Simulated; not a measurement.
# Br on Ti(0001): change of the work function, part 3 of 4

Wanted: Δφ(θ) for Br/Ti(0001), starting from the fcc site.

Plane-wave DFT, PBE, built-in PAW.

So far, work function, upper face (eV): step 2 (the clean slab) 4.37; step 3 (37 atoms, coverage 0.111 ML, cell 3x3) 4.24.

### 4. Adsorbate added, k-mesh 6×6×1, coverage 0.25 ML

System of this step: Br/Ti(0001). The cell holds 17 atoms: 16 Ti and 1 Br. Cell: a = 5.900 Å, b = 5.900 Å, c = 27.249 Å, α = 90.0°, β = 90.0°, γ = 60.0°. Vacuum lies along c.

Another coverage, to see how the dipoles act on each other as their distance changes.

input.yaml reads:

```yaml
crystal:
  lattice:
    - [5.9, 0.0, 0.0]
    - [2.95, 5.1095498824, 0.0]
    - [0.0, 0.0, 27.2486425666]
  atoms:
    - { symbol: Ti, position: [0.3333333333, 0.3333333333, 0.3302916825] }
    - { symbol: Ti, position: [0.0, 0.0, 0.4162519278] }
    - { symbol: Ti, position: [0.3333333333, 0.3333333333, 0.5047078503] }
    - { symbol: Ti, position: [0.0, 0.0, 0.5842962136] }
    - { symbol: Ti, position: [0.3333333333, 0.8333333333, 0.3302916825] }
    - { symbol: Ti, position: [0.0, 0.5, 0.4162519278] }
    - { symbol: Ti, position: [0.3333333333, 0.8333333333, 0.5047078503] }
    - { symbol: Ti, position: [0.0, 0.5, 0.5842962136] }
    - { symbol: Ti, position: [0.8333333333, 0.3333333333, 0.3302916825] }
    - { symbol: Ti, position: [0.5, 0.0, 0.4162519278] }
    - { symbol: Ti, position: [0.8333333333, 0.3333333333, 0.5047078503] }
    - { symbol: Ti, position: [0.5, 0.0, 0.5842962136] }
    - { symbol: Ti, position: [0.8333333333, 0.8333333333, 0.3302916825] }
    - { symbol: Ti, position: [0.5, 0.5, 0.4162519278] }
    - { symbol: Ti, position: [0.8333333333, 0.8333333333, 0.5047078503] }
    - { symbol: Ti, position: [0.5, 0.5, 0.5842962136] }
    - { symbol: Br, position: [0.1666666667, 0.1666666667, 0.6697083175] }
kpoints:
  mp_grid: { grid: [6, 6, 1] }
hamiltonian:
  xc: pbe
scf:
  occupations: { method: fermi_dirac, width: 0.1 }
  convergence: { dr2_threshold: 1.0e-08 }
efield:
  axis: 3
  dipole_correction: true
  ramp_position: 0.97
  ramp_width: 0.06
relax:
  f_tol: 0.02
  max_steps: 60
  constraints: [{ sites: [0, 1, 4, 5, 8, 9, 12, 13] }]
output:
  dos: { projected: true, e_range: [-8, 4] }
  write_potential: true
  write_density: true
  volumetric_format: npy
  elf: true
```

On the command line:

```bash
$ dft run input.yaml --threads 4 --pin off --max-ram 16384MiB --backend cpu --events-out ev --progress --plain --runs-dir out
```

Numbers of over 12 decimals in the logs are rounded to 6 here.

The log of the run:

```text
[...]
Crystal: 17 atoms, lattice volume = 821.447 Å³
Basis set: ecut = 420 eV, 15979 PW (Γ), exchange–correlation on 80×80×384 points (8 copies of the dense FFT grid, shifted against one another)
Bands: 120, of which v1, the nominal top of the filled ones, is band 100 counted from 1 (99 counted from 0)
Symmetry: 6 space group operations
[...]
k-points: 7 of 36 (time reversal used)
[...]
SCF iter   1: F=—  HF=-42773.441752 eV  |F-HF|=—  |Δ(HF+E_count)|=         —  Δρ=5.15e-3  dr2=1.35e0  ethr=1.77e-3  p=0.007 e·Å  D=1.53e-3 V/Å  ΔV_dip=-0.04 eV  dr2_dipole=2.99e-1  V_vac-E_F(+/−)=4.00/4.05 eV  ⟨swp⟩=9.9  Hψ=4048  notcnv=0
[...]
SCF iter  10: F=-42773.409152 eV  HF=-42773.409152 eV  |F-HF|=1.06e-8  |Δ(HF+E_count)|=   1.15e-7  Δρ=6.12e-7  dr2=3.60e-9  ethr=5.03e-12  p=-0.001 e·Å  D=-2.74e-4 V/Å  ΔV_dip=0.01 eV  dr2_dipole=2.02e-10  V_vac-E_F(+/−)=4.42/4.42 eV  ⟨swp⟩=12.1  Hψ=6965  notcnv=0
SCF 1 converged in 10 iterations: F = -42773.409152 eV  dr2 = 3.60e-9
[...]
relax step   1: F+E_penalty+E_count = -42773.40915201 eV  Δ(F+E_penalty+E_count) = +0.000e0 eV  max|allowed force component| = 1.299e0 eV/Å  Δτ_max = 0.0000 Å  (10 SCF iters, accepted)
[...]
SCF iter  11: F=-42773.710561 eV  HF=-42773.710561 eV  |F-HF|=7.20e-9  |Δ(HF+E_count)|=   7.63e-9  Δρ=3.01e-7  dr2=1.45e-9  ethr=5.03e-12  p=0.034 e·Å  D=7.38e-3 V/Å  ΔV_dip=-0.20 eV  dr2_dipole=7.40e-11  V_vac-E_F(+/−)=4.22/4.42 eV  ⟨swp⟩=10.1  Hψ=5060  notcnv=0
SCF 2 converged in 11 iterations: F = -42773.710561 eV  dr2 = 1.45e-9
relax step   2: F+E_penalty+E_count = -42773.71056059 eV  Δ(F+E_penalty+E_count) = -3.014e-1 eV  max|allowed force component| = 5.979e-1 eV/Å  Δτ_max = 0.1948 Å  (11 SCF iters, accepted)
[...]
SCF iter  10: F=-42773.745771 eV  HF=-42773.745771 eV  |F-HF|=5.97e-9  |Δ(HF+E_count)|=   2.18e-8  Δρ=3.03e-7  dr2=1.85e-9  ethr=5.03e-12  p=0.064 e·Å  D=1.41e-2 V/Å  ΔV_dip=-0.38 eV  dr2_dipole=3.80e-11  V_vac-E_F(+/−)=4.04/4.42 eV  ⟨swp⟩=10.7  Hψ=6009  notcnv=0
SCF 3 converged in 10 iterations: F = -42773.745771 eV  dr2 = 1.85e-9
relax step   3: F+E_penalty+E_count = -42773.74577052 eV  Δ(F+E_penalty+E_count) = -3.521e-2 eV  max|allowed force component| = 3.107e-1 eV/Å  Δτ_max = 0.1922 Å  (10 SCF iters, accepted)
SCF iter   1: F=—  HF=-42773.755560 eV  |F-HF|=—  |Δ(HF+E_count)|=         —  Δρ=1.05e-3  dr2=4.17e-2  ethr=2.75e-4  p=0.064 e·Å  D=1.41e-2 V/Å  ΔV_dip=-0.38 eV  dr2_dipole=4.44e-3  V_vac-E_F(+/−)=4.03/4.42 eV  ⟨swp⟩=2.0  Hψ=1382  notcnv=0
[...]
SCF iter   8: F=-42773.753582 eV  HF=-42773.753582 eV  |F-HF|=2.53e-8  |Δ(HF+E_count)|=   1.19e-7  Δρ=7.36e-7  dr2=6.72e-9  ethr=5.03e-12  p=0.056 e·Å  D=1.24e-2 V/Å  ΔV_dip=-0.34 eV  dr2_dipole=1.74e-9  V_vac-E_F(+/−)=4.08/4.42 eV  ⟨swp⟩=12.1  Hψ=7020  notcnv=0
SCF 4 converged in 8 iterations: F = -42773.753582 eV  dr2 = 6.72e-9
relax step   4: F+E_penalty+E_count = -42773.75358211 eV  Δ(F+E_penalty+E_count) = -7.812e-3 eV  max|allowed force component| = 1.631e-2 eV/Å  Δτ_max = 0.0562 Å  (8 SCF iters, accepted)
[...]
SCF converged after 8 iterations
Free energy (F): -42773.753582 eV
[...]
Internal energy: -42772.786828 eV  (E = F + TS)
E sigma→0 (E₀):  -42773.270205 eV
Entropy (-TS):   -0.966754 eV (-56.868 meV/atom)
Fermi energy:    2.164453 eV
Dipole field:    D = 0.012387 V/Å  (p = 0.056232 e·Å, saw-weighted, corrected)
Work function:   Φ+ = 4.0810 eV   Φ− = 4.4185 eV
[...]
--- Forces (eV/Å), atoms counted from 1 ---
  atom   1  Ti     0.00907843     0.00524143     0.60917351
  atom   2  Ti     0.04933267     0.02848223    -0.60255154
  atom   3  Ti     0.00309781     0.00178852     0.00617001
  atom   4  Ti    -0.00160723    -0.00092794     0.00130706
  atom   5  Ti     0.00000000    -0.01048287     0.60917351
  atom   6  Ti     0.00000000    -0.05696446    -0.60255154
  atom   7  Ti    -0.00000000    -0.00357704     0.00617001
  atom   8  Ti     0.00000000     0.00185587     0.00130706
  atom   9  Ti    -0.00907843     0.00524143     0.60917351
  atom  10  Ti    -0.04933267     0.02848223    -0.60255154
  atom  11  Ti    -0.00309781     0.00178852     0.00617001
  atom  12  Ti     0.00160723    -0.00092794     0.00130706
  atom  13  Ti    -0.00000000     0.00000000     0.54356391
  atom  14  Ti     0.00000000    -0.00000000    -0.57185676
  atom  15  Ti     0.00000000     0.00000000     0.00046455
  atom  16  Ti     0.00000000     0.00000000     0.00186662
  atom  17  Br     0.00000000    -0.00000000    -0.01631307
  max |Σ_I F_I| component: 2.24e-5 eV/Å
--- Band table (eV; the first three rows and the last of 7) ---
  k-point 0: bands = [... 96 lower, 2.2217, 2.3956, 2.5499, 2.5499, 2.5858, 2.6777, 2.8291, 2.8291, ... 16 higher]
  k-point 1: bands = [... 96 lower, 2.2370, 2.3322, 2.4243, 2.4367, 2.4501, 2.5215, 2.6979, 2.7368, ... 16 higher]
  k-point 2: bands = [... 96 lower, 2.0749, 2.0951, 2.1619, 2.2068, 2.2156, 2.3430, 2.4171, 2.4630, ... 16 higher]
  k-point 6: bands = [... 96 lower, 1.6403, 1.8216, 1.8440, 1.8450, 1.8848, 2.0481, 2.1204, 2.1270, ... 16 higher]
--- Relaxed structure (4 steps of the walk, 4 accepted, 0 SCFs on fresh bases) ---
  F+E_penalty+E_count = -42773.75358211 eV   max|allowed force component| = 1.631e-2 eV/Å
  atoms:
    - { symbol: Ti, position: [0.333333, 0.333333, 0.3302916825] }
    - { symbol: Ti, position: [2.6667121670171395e-17, 2.6667121670171398e-17, 0.4162519278] }
    - { symbol: Ti, position: [0.331425, 0.331425, 0.505124] }
    - { symbol: Ti, position: [-0.00898446, -0.00898446, 0.584862] }
    - { symbol: Ti, position: [0.333333, 0.833333, 0.3302916825] }
    - { symbol: Ti, position: [8.326672684688674e-17, 0.500000, 0.4162519278] }
    - { symbol: Ti, position: [0.331425, 0.837149, 0.505124] }
    - { symbol: Ti, position: [-0.00898446, 0.517969, 0.584862] }
    - { symbol: Ti, position: [0.833333, 0.333333, 0.3302916825] }
    - { symbol: Ti, position: [0.5, 2.6667121670171398e-17, 0.4162519278] }
    - { symbol: Ti, position: [0.837149, 0.331425, 0.505124] }
    - { symbol: Ti, position: [0.517969, -0.00898446, 0.584862] }
    - { symbol: Ti, position: [0.833333, 0.833333, 0.3302916825] }
    - { symbol: Ti, position: [0.500000, 0.500000, 0.4162519278] }
    - { symbol: Ti, position: [0.833333, 0.833333, 0.501783] }
    - { symbol: Ti, position: [0.500000, 0.500000, 0.583443] }
    - { symbol: Br, position: [0.166667, 0.166667, 0.657569] }
```

Elapsed: 94 s, on 4 threads of Arm Neoverse V1, shared host; peak memory 2.4 GiB; 6.2 min of CPU time.

Relaxation path:

```csv
step,energy less that of the first step (eV),largest force component (eV/Å)
1,0.0000,1.2991
2,-0.3014,0.5979
3,-0.3366,0.3106
4,-0.3444,0.0163
```

The run keeps the 6 symmetry operations that it works with, so distortions that break them were not tested.

The atoms that moved most (Å):

```csv
atom,dx,dy,dz,length
Br17,0.000,0.000,-0.331,0.331
Ti4,-0.080,-0.046,0.015,0.093
Ti8,0.000,0.092,0.015,0.093
Ti12,0.080,-0.046,0.015,0.093
Ti15,0.000,0.000,-0.080,0.080
Ti16,0.000,0.000,-0.023,0.023
Ti3,-0.017,-0.010,0.011,0.023
Ti7,0.000,0.019,0.011,0.023
```

The relaxed structure:

```xyz
17
Lattice="5.9000 0.0000 0.0000 2.9500 5.1095 0.0000 0.0000 0.0000 27.2486" Properties=species:S:1:pos:R:3
Ti    2.9500    1.7032    9.0000
Ti    0.0000    0.0000   11.3423
Ti    2.9331    1.6934   13.7639
Ti   -0.0795   -0.0459   15.9367
Ti    4.4250    4.2580    9.0000
Ti    1.4750    2.5548   11.3423
Ti    4.4250    4.2775   13.7639
Ti    1.4750    2.6466   15.9367
Ti    5.9000    1.7032    9.0000
Ti    2.9500    0.0000   11.3423
Ti    5.9169    1.6934   13.7639
Ti    3.0295   -0.0459   15.9367
Ti    7.3750    4.2580    9.0000
Ti    4.4250    2.5548   11.3423
Ti    7.3750    4.2580   13.6729
Ti    4.4250    2.5548   15.8980
Br    1.4750    0.8516   17.9179
```

Numbers from this step:

* energy at zero smearing: -42773.2702 eV
* work function, upper face: 4.081 eV
* work function, lower face: 4.419 eV
* dipole along the normal: 0.05623 e·Å
* step between the vacuum levels: -0.3375 eV

The density of states has structure finer than the step of the table below, so its rows give means over 0.25 eV, whole bins alone (the curve runs from -8 to 0.81 eV). Peaks (eV: height): -0.840: 49.7, -0.750: 58.4, -0.660: 77.9, 0.210: 64.1, 0.300: 48.5, 0.360: 48.0, 0.660: 43.0.

The density of states by energy, zero at the Fermi level; means over each step:

energy (eV), density of states (states/eV a cell) and a bar:
```
    -6.00        0.0 
    -5.75        1.2 #
    -5.50        2.5 ##
    -5.25        6.7 #####
    -5.00        6.3 #####
    -4.75        9.2 #######
    -4.50        2.4 ##
    -4.25        3.2 ##
    -4.00        2.7 ##
    -3.75        3.6 ###
    -3.50        3.1 ##
    -3.25        4.3 ###
    -3.00        4.2 ###
    -2.75       10.9 ########
    -2.50        6.8 #####
    -2.25       17.6 #############
    -2.00       18.1 ##############
    -1.75       24.5 ##################
    -1.50       17.4 #############
    -1.25       16.8 #############
    -1.00       19.7 ###############
    -0.75       39.8 ##############################
    -0.50       14.5 ###########
    -0.25       22.8 #################
     0.00       30.0 #######################
     0.25       37.6 ############################
     0.50       31.2 ########################
```

Projected DOS per atom over height of the atomic layer and energy from the Fermi level. Layers: Ti4 Ti4 Ti4 Ti4 Br from below.

Ten even steps from '0' (0.0 states/eV) to '9' (5.7 states/eV), each cell a mean:
```
43230
42230
31120
23220
21220
11110
12220
12210
00000
00000
00000
00000
00000
00009
00005
00004
00000
00000
00000
00000
00000
00000
```
Columns: height of the atomic layer (Å) from 9 to 17.9 (not evenly spaced); rows upwards: energy from the Fermi level (eV) from -7.96 to 0.745.

Electrostatic potential energy in the ca plane at fractional y = 0.000, with atoms of Ti within 0.2 Å of it. With pseudopotentials it is smooth inside the atoms' cores, unlike the true potential.

Ten even steps from '0' (-35 eV) to '9' (6 eV), each cell a mean:
```
99987200048999998500015899999999999999999999
88888521368888888731147899999999999999999999
66788876788876688875678999999999999999999999
45789988899864578988889999999999999999999999
55789888888865678887789999999999999999999999
77888744578887788753358999999999999999999999
88987400158998898510026899999999999999999999
99987200037999998400015899999999999999999999
99987200048999998510026899999999999999999999
88888521368888888752357888999999999999999999
66788876789876678887788876789999999999999999
45789988899864468998888754689999999999999999
55789887889875578988888865789999999999999999
77888744578887788865578888899999999999999999
88987400158998898620137889999999999999999999
99987200037999998500015899999999999999999999
```
Columns run along c (16.0 Å, from fractional 0.33 to 0.91 of the cell; values clipped at the 3rd and 97th percentile), rows up along a (5.9 Å). Atoms in or near the plane, at fractional coordinates: Ti at (0.42, 0.00), Ti at (0.58, 0.99), Ti at (0.42, 0.50), Ti at (0.58, 0.52).

ELF in the ca plane at fractional y = 0.000, with atoms of Ti within 0.2 Å of it. It is the smooth field of the valence electrons, not physical close to the nuclei.

Values, 9 rows by 16 columns, each cell a mean:
```
0.43 0.31 0.48 0.33 0.44 0.50 0.36 0.46 0.11 0.07 0.03 0.00 0.00 0.00 0.00 0.00
0.18 0.28 0.22 0.27 0.17 0.19 0.27 0.24 0.28 0.11 0.01 0.00 0.00 0.00 0.00 0.00
0.20 0.30 0.22 0.31 0.17 0.18 0.31 0.22 0.35 0.13 0.01 0.00 0.00 0.00 0.00 0.00
0.33 0.29 0.47 0.29 0.36 0.41 0.32 0.48 0.11 0.06 0.02 0.00 0.00 0.00 0.00 0.00
0.61 0.37 0.37 0.39 0.59 0.66 0.39 0.42 0.20 0.38 0.17 0.02 0.00 0.00 0.00 0.00
0.22 0.26 0.36 0.24 0.26 0.28 0.25 0.29 0.51 0.79 0.46 0.06 0.00 0.00 0.00 0.00
0.22 0.32 0.25 0.36 0.19 0.20 0.36 0.20 0.70 0.87 0.59 0.09 0.00 0.00 0.00 0.00
0.19 0.26 0.29 0.24 0.21 0.22 0.25 0.22 0.57 0.82 0.50 0.07 0.00 0.00 0.00 0.00
0.56 0.35 0.41 0.37 0.55 0.62 0.38 0.45 0.25 0.49 0.23 0.02 0.00 0.00 0.00 0.00
```
Columns run along c (16.0 Å, from fractional 0.33 to 0.91 of the cell), rows up along a (5.9 Å). Atoms in or near the plane, at fractional coordinates: Ti at (0.42, 0.00), Ti at (0.58, 0.99), Ti at (0.42, 0.50), Ti at (0.58, 0.52).

Valence density in the ca plane at fractional y = 0.000, with atoms of Ti within 0.2 Å of it. It is the smooth field of the valence electrons, not physical close to the nuclei.

Ten steps, logarithmic in the rise over the least value, from '0' (0.00 × 1e0 e/Å³) to '9' (9.73 × 1e0 e/Å³), each cell a mean:
```
22223699852222222489973100000000000000000000
22222467532222222357752100000000000000000000
33222233322223322234421100000000000000000000
44322222222234322222221100000000000000000000
43222222222234322223321100000000000000000000
22222345422223222246642100000000000000000000
22222588742222222479863100000000000000000000
22223799962222222489984110000000000000000000
22223699852222222479973211100000000000000000
22222467532222222246642233210000000000000000
33222233222223322223222344321000000000000000
44322222222234432222222344431000000000000000
43222222222234432222222344421000000000000000
22222345422223322234432333321000000000000000
22222588742222222368753222110000000000000000
22223799962222222489973111000000000000000000
```
Columns run along c (16.0 Å, from fractional 0.33 to 0.91 of the cell), rows up along a (5.9 Å). Atoms in or near the plane, at fractional coordinates: Ti at (0.42, 0.00), Ti at (0.58, 0.99), Ti at (0.42, 0.50), Ti at (0.58, 0.52).

The relaxation took 4 steps and lowered the energy by 0.34 eV; the largest force on the free atoms ends at 0.016 eV/Å.

By hand: a sheet of dipoles makes a step −p/(ε₀A) in the electron's potential. With e/ε₀ = 180.95 V·Å, p = 0.05623 e·Å and A = 30.15 Å², that is −180.95 × (0.05623) / 30.15 = -0.338 eV, and the two vacuum levels of the run differ by -0.338 eV.

The covered face has 4.08 eV, -0.29 eV against the clean one; the bare back face has moved by -0.00 eV, a measure of how thin the slab is.

### 5. Adsorbate added, k-mesh 6×6×1, coverage 0.5 ML

System of this step: Br/Ti(0001). The cell holds 18 atoms: 16 Ti and 2 Br. Cell: a = 5.900 Å, b = 5.900 Å, c = 27.249 Å, α = 90.0°, β = 90.0°, γ = 60.0°. Vacuum lies along c.

Another coverage, to see how the dipoles act on each other as their distance changes.

input.yaml, as its differences from that of step 4:

```diff
@@ -23,2 +23,3 @@
     - { symbol: Br, position: [0.1666666667, 0.1666666667, 0.6697083175] }
+    - { symbol: Br, position: [0.6666666667, 0.1666666667, 0.6697083175] }
 kpoints:
```

The log of the run:

```text
[...]
Crystal: 18 atoms, lattice volume = 821.447 Å³
Basis set: ecut = 420 eV, 15979 PW (Γ), exchange–correlation on 80×80×384 points (8 copies of the dense FFT grid, shifted against one another)
Bands: 124, of which v1, the nominal top of the filled ones, is band 103 counted from 1 (102 counted from 0)
Symmetry: 4 space group operations
[...]
- { symbol: Ti, position: [0.83333333335, 0.833333, 0.3302916825] }
    - { symbol: Ti, position: [0.500000, 0.5, 0.4162519278] }
    - { symbol: Ti, position: [0.831452, 0.837097, 0.502238] }
    - { symbol: Ti, position: [0.491993, 0.516015, 0.584589] }
    - { symbol: Br, position: [0.163672, 0.172657, 0.655900] }
    - { symbol: Br, position: [0.663672, 0.172657, 0.655900] }
[key lines of the parts left out:]
SCF converged after 7 iterations
Free energy (F): -45558.922242 eV
Fermi energy:    2.525051 eV
Dipole field:    D = 0.017956 V/Å  (p = 0.081512 e·Å, saw-weighted, corrected)
Work function:   Φ+ = 3.9260 eV   Φ− = 4.4152 eV
```

Run time: 3.9 min. Hardware: 4 threads; peak memory 2.9 GiB.

This run has no spin polarisation, although Ti can carry a moment.

(Part 3 of 4 ends here.)

[Logs are printed without paths, hosts, clocks, repeated set-up lines and the standing remarks that a program may print on its own settings, such as how far it seeks lower states.]

[Hosts, paths, dates, database ids (printed as entryN), source tags and the programs' standing remarks are cut or masked in the printed files.]

[Maps of the electrostatic potential energy from the program leave out the sawtooth potential of an applied field or a dipole correction, so their vacuum need not be flat; planar profiles and work functions include it.]

[The density of states shown here was stored with 400 of the rows of the run's finer table, so its peaks can read low, often by over a quarter, or be missed, and its means over a window can be off by a tenth or more.]
